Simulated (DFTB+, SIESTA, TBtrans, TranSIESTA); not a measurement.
**C chain with one bond drawn out by 0.8 Å: electron transport**

A study of how the conductance of C chain with one bond drawn out by 0.8 Å changes with the level of theory. The current runs along the third cell vector; the first and last atoms are layers of the leads.

Method: PBE, numerical atomic orbitals (DZP), PseudoDojo norm-conserving files converted to PSML; other levels are named step by step, in the first sound run; inputs show where later runs differ, in SIESTA 5.4.2, TranSIESTA 5.4.2, TBtrans 5.4.2, DFTB+ 25.1 with libNEGF and DFTB+ 25.1.

### Step 1. Starting point

The cell holds 16 atoms: 16 C. Cell: a = 9.000 Å, b = 9.000 Å, c = 21.280 Å, α = 90.0°, β = 90.0°, γ = 90.0°. Regions: left electrode layer, 6 atoms (6 C); scattering region, 4 atoms (4 C); right electrode layer, 6 atoms (6 C). Vacuum lies along a and b. The structure's axis is c.

As a file:

```xyz
16
Lattice="9.0000 0.0000 0.0000 0.0000 9.0000 0.0000 0.0000 0.0000 21.2800" Properties=species:S:1:pos:R:3
C     4.5000    4.5000    0.6400
C     4.5000    4.5000    1.9200
C     4.5000    4.5000    3.2000
C     4.5000    4.5000    4.4800
C     4.5000    4.5000    5.7600
C     4.5000    4.5000    7.0400
C     4.5000    4.5000    8.3200
C     4.5000    4.5000    9.6000
C     4.5000    4.5000   11.6800
C     4.5000    4.5000   12.9600
C     4.5000    4.5000   14.2400
C     4.5000    4.5000   15.5200
C     4.5000    4.5000   16.8000
C     4.5000    4.5000   18.0800
C     4.5000    4.5000   19.3600
C     4.5000    4.5000   20.6400
```

### Step 2. Bulk run of the lead

First the electrode alone: a periodic run of one principal layer, saved for the self-energies. Its Fermi level is the reference for all that follows.

ELEC.fdf reads:

```
SystemLabel ELEC
NumberOfAtoms 6
NumberOfSpecies 1
%block ChemicalSpeciesLabel
  1 6 C
%endblock ChemicalSpeciesLabel
LatticeConstant 1.0 Ang
%block LatticeVectors
  9.000000 0.000000 0.000000
  0.000000 9.000000 0.000000
  0.000000 0.000000 7.680000
%endblock LatticeVectors
AtomicCoordinatesFormat Ang
%block AtomicCoordinatesAndAtomicSpecies
  4.500000 4.500000 0.640000 1
  4.500000 4.500000 1.920000 1
  4.500000 4.500000 3.200000 1
  4.500000 4.500000 4.480000 1
  4.500000 4.500000 5.760000 1
  4.500000 4.500000 7.040000 1
%endblock AtomicCoordinatesAndAtomicSpecies
XC.Functional GGA
XC.Authors PBE
PAO.BasisSize DZP
PAO.EnergyShift 0.01 Ry
PAO.SplitNorm 0.15
Mesh.Cutoff 250 Ry
ElectronicTemperature 300 K
Spin non-polarized
MaxSCFIterations 200
SCF.MustConverge true
SCF.DM.Tolerance 0.0001
SCF.H.Tolerance 0.001 eV
SCF.Mixer.Method Pulay
SCF.Mixer.Weight 0.1
SCF.Mixer.History 10
WriteMullikenPop 1
%block kgrid.MonkhorstPack
  1 0 0 0.0
  0 1 0 0.0
  0 0 40 0.0
%endblock kgrid.MonkhorstPack
Diag.ParallelOverK true
TS.HS.Save true
TS.DE.Save true
```

Started as:

```
$ OMP_NUM_THREADS=1 siesta ELEC.fdf > dzp.lead.out
```

Log:

```text
[set-up: chosen lines alone; mixer, timer, moment and ruler lines and repeats of a warning are left out throughout]
                           *  WELCOME TO SIESTA  *
reinit: Reading from file ELEC.fdf
reinit: System Label: ELEC
%block PAO.Basis                 # Define Basis set
# WARNING: This information might be incomplete!
C                     2                    # Species label, number of l-shells
 n=2   0   2                         # n, l, Nzeta
   4.484      3.048
   1.000      1.000
 n=2   1   2 P   1                   # n, l, Nzeta, Polarization, NzetaPol
   5.436      3.692
   1.000      1.000
%endblock PAO.Basis
siesta: System type = chain
initatomlists: Number of atoms, orbitals, and projectors:      6    78    48
redata: Spin configuration                          = none
redata: Mesh Cutoff                                 =   250.0000 Ry
redata: Max. number of SCF Iter                     =      200
Total number of electrons:    24.000000
siesta: k-grid: Number of k-points = 21
Attempting to read DM from file... Failed...
InitMesh: MESH = 90 x 90 x 80 = 648000
InitMesh: Mesh cutoff (required, used) =   250.000   276.377 Ry
[...]
iscf     Eharris(eV)        E_KS(eV)     FreeEng(eV)     dDmax    Ef(eV) dHmax(eV)
   scf:    1     -981.217886     -973.692770     -973.696456  1.930711 -6.344986  3.798724
   scf:    2     -973.997894     -973.847388     -973.851073  0.010753 -6.104894  3.228703
   scf:    3     -974.534854     -974.262692     -974.266372  0.067567 -4.781435  0.081723
   scf:    4     -974.115567     -974.200288     -974.203971  0.031432 -5.430322  1.277838
   scf:    5     -974.304626     -974.263118     -974.266799  0.028417 -4.857191  0.020149
mix: Pulay -- inversion failed, > SVD [rank/size] 2 / 4
   scf:    6     -974.263139     -974.263131     -974.266812  0.000474 -4.847671  0.000454
   scf:    7     -974.263132     -974.263132     -974.266812  0.000014 -4.847716  0.000461
SCF Convergence by DM+H criterion
max |DM_out - DM_in|         :     0.0000137065
max |H_out - H_in|      (eV) :     0.0004613547
SCF cycle converged after 7 iterations
[...]
siesta: E_KS(eV) =             -974.2631
[...]
Max    0.004784    constrained
[...]
siesta: Final energy (eV):
siesta:  Band Struct. =    -314.905693
siesta:       Kinetic =     656.701595
siesta:       Hartree =    1279.621926
siesta:         Edftu =       0.000000
siesta:       Eso     =       0.000000
siesta:    Ext. field =       0.000000
siesta:         Exch. =    -314.770114
siesta:         Corr. =     -28.551768
siesta:     Bulk bias =       0.000000
siesta:   Exch.-corr. =    -343.321882
siesta:  Ion-electron =   -3157.293406
siesta:       Ion-ion =     590.028636
siesta:       Ekinion =       0.000000
siesta: D3 dispersion =       0.000000
siesta:         Total =    -974.263132
siesta:         Fermi =      -4.847716
[...]
WARNING: BASIS_ENTHALPY and BASIS_HARRIS_ENTHALPY files are deprecated. They will be removed in future releases.
[...]
Mulliken Atomic Populations:
Atom #   charge [q] valence [e]  Species
     1     0.000024    3.999976  C
     2    -0.000048    4.000048  C
     3     0.000024    3.999976  C
     4     0.000024    3.999976  C
     5    -0.000048    4.000048  C
     6     0.000024    3.999976  C
--------------------
 Total    -0.000000
[...]
InitMesh               1       0.030       0.030     0.25
[...]
Job completed
Job completed
```

The job ended after 12 s (1 MPI rank of Intel Xeon at 2.70GHz, shared host; peak memory 0.25 GiB).

This step gave:

| Item | Value |
| --- | --- |
| free energy | -974.2668 eV |
| Fermi energy | -4.848 eV |
| orbitals | 78 |
| largest coupling past the next principal layer | 0 eV |

SIESTA lists orbital radii in bohr. The longest on the lead's atoms, 5.44 bohr, is 2.88 Å, so two such orbitals overlap up to 5.75 Å; the nearest atoms of layers two apart are 8.96 Å apart. The projectors of the pseudopotentials let the Hamiltonian reach a little farther than the overlap.

A principal layer may touch only the next one. The stored Hamiltonian has no element past the next layer.

### Step 3. Self-consistent junction, 0 V, case PBE, DZP

This step: PBE, numerical atomic orbitals (DZP), PseudoDojo norm-conserving files converted to PSML; open system by non-equilibrium Green functions (TranSIESTA 5.4.2).

Now the junction itself. A periodic cycle gives a start, then the density is found from Green functions with open boundaries, summed on a complex contour that starts below the deepest valence shell.

DEV.fdf reads:

```
SystemLabel DEV
NumberOfAtoms 16
NumberOfSpecies 1
%block ChemicalSpeciesLabel
  1 6 C
%endblock ChemicalSpeciesLabel
LatticeConstant 1.0 Ang
%block LatticeVectors
  9.000000 0.000000 0.000000
  0.000000 9.000000 0.000000
  0.000000 0.000000 21.280000
%endblock LatticeVectors
AtomicCoordinatesFormat Ang
%block AtomicCoordinatesAndAtomicSpecies
  4.500000 4.500000 0.640000 1
  4.500000 4.500000 1.920000 1
  4.500000 4.500000 3.200000 1
  4.500000 4.500000 4.480000 1
  4.500000 4.500000 5.760000 1
  4.500000 4.500000 7.040000 1
  4.500000 4.500000 8.320000 1
  4.500000 4.500000 9.600000 1
  4.500000 4.500000 11.680000 1
  4.500000 4.500000 12.960000 1
  4.500000 4.500000 14.240000 1
  4.500000 4.500000 15.520000 1
  4.500000 4.500000 16.800000 1
  4.500000 4.500000 18.080000 1
  4.500000 4.500000 19.360000 1
  4.500000 4.500000 20.640000 1
%endblock AtomicCoordinatesAndAtomicSpecies
XC.Functional GGA
XC.Authors PBE
PAO.BasisSize DZP
PAO.EnergyShift 0.01 Ry
PAO.SplitNorm 0.15
Mesh.Cutoff 250 Ry
ElectronicTemperature 300 K
Spin non-polarized
MaxSCFIterations 200
SCF.MustConverge true
SCF.DM.Tolerance 0.002
SCF.H.Tolerance 0.03 eV
TS.SCF.DM.Tolerance 0.0001
TS.SCF.H.Tolerance 2.205e-04 Ry
SCF.Mixer.Method Pulay
SCF.Mixer.Weight 0.1
SCF.Mixer.History 10
WriteMullikenPop 1
%block kgrid.MonkhorstPack
  1 0 0 0.0
  0 1 0 0.0
  0 0 8 0.0
%endblock kgrid.MonkhorstPack
%block TS.Elecs
  Left
  Right
%endblock TS.Elecs
%block TS.Elec.Left
  HS ELEC.TSHS
  DM-init bulk
  chemical-potential Left
  semi-inf-direction -A3
  electrode-position 1
  bulk true
  Eta 0.0001 eV
  Out-of-core true
  tbt.Out-of-core false
%endblock TS.Elec.Left
%block TS.Elec.Right
  HS ELEC.TSHS
  DM-init bulk
  chemical-potential Right
  semi-inf-direction +A3
  electrode-position end -1
  bulk true
  Eta 0.0001 eV
  Out-of-core true
  tbt.Out-of-core false
%endblock TS.Elec.Right
%block TS.ChemPots
  Left
  Right
%endblock TS.ChemPots
%block TS.ChemPot.Left
  mu V/2
  contour.eq
    begin
      C-Left
      T-Left
    end
%endblock TS.ChemPot.Left
%block TS.Contour.C-Left
  part circle
  from -30.0 eV + V/2 to -10 kT + V/2
  points 25
  method g-legendre
%endblock TS.Contour.C-Left
%block TS.Contour.T-Left
  part tail
  from prev to inf
  points 10
  method g-fermi
%endblock TS.Contour.T-Left
%block TS.ChemPot.Right
  mu -V/2
  contour.eq
    begin
      C-Right
      T-Right
    end
%endblock TS.ChemPot.Right
%block TS.Contour.C-Right
  part circle
  from -30.0 eV - V/2 to -10 kT - V/2
  points 25
  method g-legendre
%endblock TS.Contour.C-Right
%block TS.Contour.T-Right
  part tail
  from prev to inf
  points 10
  method g-fermi
%endblock TS.Contour.T-Right
TS.Elecs.Neglect.Principal true
TS.Contours.Eq.Pole 2.5 eV
%block TS.Contours.nEq
  neq
%endblock TS.Contours.nEq
%block TS.Contour.nEq.neq
  part line
  from -|V|/2 - 5 kT to |V|/2 + 5 kT
  delta 0.02 eV
  method mid-rule
%endblock TS.Contour.nEq.neq
Diag.ParallelOverK true
SaveElectrostaticPotential true
DM.UseSaveDM true
SolutionMethod transiesta
TS.Voltage 0 eV
TS.SCF.dQ.Converge false
TS.Contours.nEq.Eta 0.005 eV
```

Started as:

```
$ OMP_NUM_THREADS=1 siesta DEV.fdf > dzp.scf0.out
```

Log:

```text
[set-up: chosen lines alone; mixer, timer, moment and ruler lines and repeats of a warning are left out throughout]
                           *  WELCOME TO SIESTA  *
reinit: Reading from file DEV.fdf
reinit: System Label: DEV
# WARNING: This information might be incomplete!
siesta: System type = chain
initatomlists: Number of atoms, orbitals, and projectors:     16   208   128
redata: Spin configuration                          = none
redata: Mesh Cutoff                                 =   250.0000 Ry
redata: Max. number of SCF Iter                     =      200
Total number of electrons:    64.000000
siesta: k-grid: Number of k-points = 5
ts: Voltage                                         =    0.0000 Volts
ts: Electronic temperature                          =  300.000000 K
ts: Solution method                                 =    BTD
ts:           >> Electrodes <<
ts: >> Left
ts:   Semi-infinite direction for electrode         = negative wrt. E3
ts:   Chemical shift                                =    0.000000 eV
ts:   Electronic temperature                        =  300.000000 K
ts:   Bulk H, S in electrode region                 =    T
ts: >> Right
ts:   Semi-infinite direction for electrode         = positive wrt. E3
ts:   Chemical shift                                =    0.000000 eV
ts:   Electronic temperature                        =  300.000000 K
ts:   Bulk H, S in electrode region                 =    T
ts:            >> Residual contour <<
ts:    Number of poles                              =   16
ts:          >> Equilibrium contour <<
 Left principal cell is perfect!
 Right principal cell is perfect!
Attempting to read DM, EDM from TSDE file... Failed...
Attempting to read DM from file... Failed...
transiesta: Initialization run using siesta
InitMesh: MESH = 90 x 90 x 216 = 1749600
InitMesh: Mesh cutoff (required, used) =   250.000   276.377 Ry
[...]
iscf     Eharris(eV)        E_KS(eV)     FreeEng(eV)     dDmax    Ef(eV) dHmax(eV)
   scf:    1    -2599.217213    -2587.339361    -2587.339361  1.933553 -6.107948  7.216566
   scf:    2    -2592.923081    -2591.280072    -2591.280072  0.094341 -6.109127  4.355656
   scf:    3    -2592.164890    -2591.749429    -2591.749430  0.020766 -6.009245  3.601604
   scf:    4    -2592.947111    -2592.532628    -2592.532750  0.064290 -5.486271  1.422882
   scf:    5    -2592.851965    -2592.735210    -2592.735320  0.026134 -5.033789  0.352188
   scf:    6    -2592.748858    -2592.744714    -2592.744848  0.003271 -5.033713  0.094009
   scf:    7    -2592.743585    -2592.745541    -2592.745635  0.006669 -5.025550  0.177608
   scf:    8    -2592.746210    -2592.746576    -2592.746710  0.001399 -5.041266  0.048020
   scf:    9    -2592.746964    -2592.746871    -2592.746993  0.004256 -5.048551  0.021403
   scf:   10    -2592.746916    -2592.746898    -2592.747022  0.000123 -5.049636  0.008458
SCF Convergence by DM+H criterion
max |DM_out - DM_in|         :     0.0001233369
max |H_out - H_in|      (eV) :     0.0084576049
SCF cycle converged after 10 iterations
[...]
*  WELCOME TO TRANSIESTA  *
[...]
transiesta: Initializing bulk DM in electrodes.
[...]
transiesta: Charge distribution, target =     64.00000
Total charge                  [Q]  :     63.84180
Device                        [D]  :     14.35583
Left                          [E1] :    22.36469
Left                 / device [C1] :     1.56065
Right                         [E2] :    22.36469
Right                / device [C2] :     1.56065
Other                         [O]  :      1.63531
Excess charge                [dQ]  : -1.58199E-01
ts-q:         D        E1        C1        E2        C2         dQ
ts-q:    14.412    22.365     0.949    22.365     0.949 -0.133E+01
[...]
iscf     Eharris(eV)        E_KS(eV)     FreeEng(eV)     dDmax    Ef(eV) dHmax(eV)
ts-scf:    1    -3763.725600    -3793.233870    -3793.233870  0.888540 -5.049636  9.288413
ts-q:    17.985    22.365     1.547    22.365     1.547  0.344E+01
ts-scf:    2    -3773.846868    -3822.651963    -3822.651963  1.038351 -5.049636 30.336590
ts-q:    14.814    22.365     1.615    22.365     1.615  0.408E+00
ts-scf:    3    -3809.984194    -3832.069235    -3832.069235  0.965013 -5.049636  4.782432
ts-q:    14.562    22.365     1.613    22.365     1.613  0.153E+00
ts-scf:    4    -3820.004034    -3826.262921    -3826.262921  0.469193 -5.049636  2.016574
ts-q:    14.287    22.365     1.513    22.365     1.513 -0.322E+00
ts-scf:    5    -3802.626813    -3815.079375    -3815.079375  0.319081 -5.049636  2.383629
ts-q:    14.349    22.365     1.558    22.365     1.558 -0.171E+00
ts-scf:    6    -3822.235766    -3818.683236    -3818.683236  0.071549 -5.049636  1.065981
ts-q:    14.715    22.365     1.636    22.365     1.636  0.352E+00
ts-scf:    7    -3835.624325    -3827.596067    -3827.596067  0.224937 -5.049636  2.777209
ts-q:    14.656    22.365     1.628    22.365     1.628  0.277E+00
ts-scf:    8    -3825.336244    -3826.459209    -3826.459209  0.049111 -5.049636  2.256772
ts-q:    14.603    22.365     1.629    22.365     1.629  0.227E+00
ts-scf:    9    -3824.480175    -3825.471194    -3825.471194  0.036774 -5.049636  1.782832
ts-q:    14.418    22.365     1.583    22.365     1.583 -0.507E-01
ts-scf:   10    -3815.438904    -3820.558548    -3820.558548  0.139067 -5.049636  0.271177
ts-q:    14.457    22.365     1.593    22.365     1.593  0.738E-02
ts-scf:   11    -3822.850701    -3821.709146    -3821.709146  0.028834 -5.049636  0.193598
ts-q:    14.453    22.365     1.590    22.365     1.590 -0.168E-02
ts-scf:   12    -3821.354234    -3821.531910    -3821.531910  0.004250 -5.049636  0.125489
ts-q:    14.448    22.365     1.589    22.365     1.589 -0.946E-02
ts-scf:   13    -3821.237386    -3821.384858    -3821.384858  0.003567 -5.049636  0.087352
ts-q:    14.433    22.365     1.589    22.365     1.589 -0.252E-01
ts-scf:   14    -3821.050865    -3821.218656    -3821.218656  0.003914 -5.049636  0.045780
ts-q:    14.444    22.365     1.588    22.365     1.588 -0.154E-01
ts-scf:   15    -3821.367264    -3821.292914    -3821.292914  0.004201 -5.049636  0.053933
ts-q:    14.439    22.365     1.588    22.365     1.588 -0.196E-01
ts-scf:   16    -3821.247195    -3821.270202    -3821.270202  0.001689 -5.049636  0.010172
ts-q:    14.439    22.365     1.588    22.365     1.588 -0.198E-01
ts-scf:   17    -3821.263799    -3821.267004    -3821.267004  0.000082 -5.049636  0.009021
ts-q:    14.438    22.365     1.588    22.365     1.588 -0.209E-01
ts-scf:   18    -3821.225352    -3821.246209    -3821.246209  0.000455 -5.049636  0.000555
ts-q:    14.438    22.365     1.588    22.365     1.588 -0.209E-01
ts-scf:   19    -3821.243533    -3821.244873    -3821.244873  0.000031 -5.049636  0.000012
SCF Convergence by DM+H criterion
max |DM_out - DM_in|         :     0.0000312001
max |H_out - H_in|      (eV) :     0.0000122410
     Q(TS) - Q(dev)          :    -0.0209498358
SCF cycle converged after 19 iterations
[...]
siesta: E_KS(eV) =            -2592.9634
[...]
Max    5.283043    constrained
[...]
Max    5.283043    constrained
[...]
transiesta: Charge distribution, target =     64.00000
Total charge                  [Q]  :     63.97905
Device                        [D]  :     14.43821
Left                          [E1] :    22.36469
Left                 / device [C1] :     1.58808
Right                         [E2] :    22.36469
Right                / device [C2] :     1.58808
Other                         [O]  :      1.63531
Excess charge                [dQ]  : -2.09498E-02
[...]
siesta: Final energy (eV):
siesta:  Band Struct. =    -833.905015
siesta:       Kinetic =    1732.795001
siesta:       Hartree =    3311.426457
siesta:         Edftu =       0.000000
siesta:       Eso     =       0.000000
siesta:    Ext. field =       0.000000
siesta:         Exch. =    -832.804154
siesta:         Corr. =     -75.357127
siesta:     Bulk bias =       0.000000
siesta:   Exch.-corr. =    -908.161281
siesta:  Ion-electron =   -8202.973314
siesta:       Ion-ion =    1473.949703
siesta:       Ekinion =       0.000000
siesta: D3 dispersion =       0.000000
siesta:         Total =   -2592.963434
ts:         E-dN  =       0.000000
ts:     Band Stru =    -232.462583
ts:       Kinetic =     442.452132
ts:      Ion-elec =   -8140.911884
ts:         Total =   -3821.244873
siesta:         Fermi =      -5.049636
siesta: Atomic forces (eV/Ang):
siesta:      1    0.000000    0.000000    0.005547
siesta:      2    0.000000    0.000000    0.017100
siesta:      3    0.000000    0.000000    0.037008
siesta:      4    0.000000    0.000000    0.075659
siesta:      5   -0.000000    0.000000    0.053539
siesta:      6   -0.000000    0.000000   -2.055153
siesta:      7    0.000000    0.000000    5.283043
siesta:      8    0.000000    0.000000    5.186046
siesta:      9   -0.000000    0.000000   -5.186046
siesta:     10   -0.000000   -0.000000   -5.283043
siesta:     11    0.000000   -0.000000    2.055153
siesta:     12    0.000000    0.000000   -0.053539
siesta:     13    0.000000    0.000000   -0.075659
siesta:     14    0.000000    0.000000   -0.037008
siesta:     15    0.000000    0.000000   -0.017100
siesta:     16   -0.000000    0.000000   -0.005547
siesta: ----------------------------------------
siesta:    Tot    0.000000    0.000000    0.000000
[...]
WARNING: BASIS_ENTHALPY and BASIS_HARRIS_ENTHALPY files are deprecated. They will be removed in future releases.
[...]
Mulliken Atomic Populations:
Atom #   charge [q] valence [e]  Species
     1     0.000024    3.999976  C
     2    -0.000048    4.000048  C
     3     0.000024    3.999976  C
     4     0.000204    3.999796  C
     5    -0.001150    4.001150  C
     6     0.024567    3.975433  C
     7    -0.017296    4.017296  C
     8     0.004152    3.995848  C
     9     0.004152    3.995848  C
    10    -0.017296    4.017296  C
    11     0.024567    3.975433  C
    12    -0.001150    4.001150  C
    13     0.000204    3.999796  C
    14     0.000024    3.999976  C
    15    -0.000048    4.000048  C
    16     0.000024    3.999976  C
--------------------
 Total     0.020950
[...]
dhscf: Vacuum level (max, mean) =   -0.088979   -0.116157 eV
[...]
InitMesh               1       0.042       0.042     0.06
[...]
Job completed
Job completed
```

Elapsed: 74 s, on 1 MPI rank; peak memory 0.41 GiB.

Numbers from this step:

| Property | Result |
| --- | --- |
| orbitals | 208 |
| excess charge of the open region | -0.0209 e |

The open region is not held to a fixed charge; it ends 0.021 electron under neutrality, which is small.

(Part 1 of 4 ends here.)

[Logs are printed without paths, hosts, clocks, repeated set-up lines and the standing remarks that a program may print on its own settings, such as how far it seeks lower states.]

[Hosts, paths, dates, database ids (printed as entryN), source tags and the programs' standing remarks are cut or masked in the printed files.]

[The hand estimate by Mott's formula is printed only where it lies within 25 % of the full integral.]
